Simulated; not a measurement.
The crystal is WS2 (layered bulk) (P6_3/mmc).

It takes space group P6_3/mmc (No. 194, hexagonal). The conventional cell has a = 3.115 Å, b = 3.115 Å, c = 11.777 Å, α = 90.00°, β = 90.00°, γ = 120.00°. Nearest to W lie 6 S at 2.39 Å. Nearest to S lie 3 W at 2.39 Å. Farther neighbours and most contacts between anions are not listed.

```xyz
6
Lattice="3.1150 0.0000 0.0000 -1.5575 2.6977 0.0000 0.0000 0.0000 11.7768" Properties=species:S:1:pos:R:3 pbc="T T T"
W     0.0000    1.7984    2.9442
S     1.5575    0.8992    4.5165
S     1.5575    0.8992    1.3719
W     1.5575    0.8992    8.8326
S     0.0000    1.7984   10.4048
S     0.0000    1.7984    7.2603
```

The structure was relaxed with PBEsol-D3(BJ). The runs that relaxed it are not among those shown. Spin-orbit coupling is left out unless a run names it.

Gaps computed with an electronic-structure code without a self-energy: PBEsol 0.66 eV and HSE06 1.20 eV.

Question: Estimate the G0W0@PBEsol gap with 9×9×2 mesh, 412 empty bands, screening to 150 eV, PAW set soft_1 files.

About 1.20 eV: on its mesh the run moves the gap from 0.79 eV by +0.41 eV. Among the scalar-relativistic levels given, HSE06 is nearest (+0.00 eV). Bands and cutoff are finite, so the gap is not at the basis limit. The miss can reach some tenths of an eV and take either sign; the mesh is an error of its own. The 9×9×2 mesh is coarse for this cell (its supercell is 24 Å along the shortest edge). The RPA ε∞ on it, from the PBEsol start, is 7.81 and 14.15; such meshes misread the long-range screening, most where the gap is narrow. The many-body steps are scalar-relativistic: spin-orbit coupling is not in them.

Run times and hardware (WS2, 6 atoms, cutoff 420 eV), all on 1 × NVIDIA H100 80GB HBM3 (shared by up to 6 runs) with 3 threads of AMD EPYC 7R13 (Zen 3), shared host:

| run | level | k-mesh | empty bands | screening cutoff | frequencies | wall time |
| --- | --- | --- | --- | --- | --- | --- |
| SCF and bands | PBEsol | 12×12×2 | – | – | – | 7.8 s |
| G0W0 | PBEsol | 9×9×2 | 412 | 150 eV | contour deformation | 99 s |
| SCF and bands | HSE06 | 6×6×2 | – | – | – | 16 s |

[Paths, hosts, dates, memory and timing lines, banners, echoed tables and standing remarks are left out of the program output.]

[Logs are printed without paths, hosts, clocks, repeated set-up lines and the standing remarks that a program may print on its own settings, such as how far it seeks lower states.]

[Runs of the session that timed out or met a known fault of the program may be left out.]

[Cells called generated may have been cut or substituted from an entry of the Crystallography Open Database or the Materials Project.]

[Hosts, paths, dates, database ids (printed as entryN), source tags and the programs' standing remarks are cut or masked in the printed files.]
